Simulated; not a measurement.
Computed results, one entry a study.

```json
{"subject": "K3As (model cell, started as anti-ReO3 type): the cell at rest", "lattice_ang": [[6.4322, 0.0, 0.0], [0.0, 6.4322, 0.0], [0.0, 0.0, 6.4322]], "atoms": [["As", 0.0, 0.0, 0.0], ["K", 0.5, 0.0, 0.0], ["K", 0.0, 0.5, 0.0], ["K", 0.0, 0.0, 0.5]], "method": "DFT PBEsol, scalar-relativistic, plane waves, PAW", "program": "unnamed code", "settings_of_one_run": "cutoff 420 eV, 6×6×6 k-mesh, Methfessel-Paxton occupations, smearing width 0.15 eV", "cost": "4 runs, 7.1 s in all on 4 threads of AMD EPYC 9R45 (Zen 5), shared host (the runs of this entry)", "notes": "The structure was built from a prototype and need not be the compound’s stable phase. The starting cell was built on a prototype and not taken from a measurement, so the phase need not exist.", "results": {"space_group_after_relaxation_within_0p01_a": "Pm-3m", "lattice_constant_a": "6.432 Å", "lattice_constant_b": "6.432 Å", "lattice_constant_c": "6.432 Å", "volume_per_atom": "66.5 Å³"}}
```

[Logs are printed without paths, hosts, clocks, repeated set-up lines and the standing remarks that a program may print on its own settings, such as how far it seeks lower states.]

[Hosts, paths, dates, database ids (printed as entryN), source tags and the programs' standing remarks are cut or masked in the printed files.]
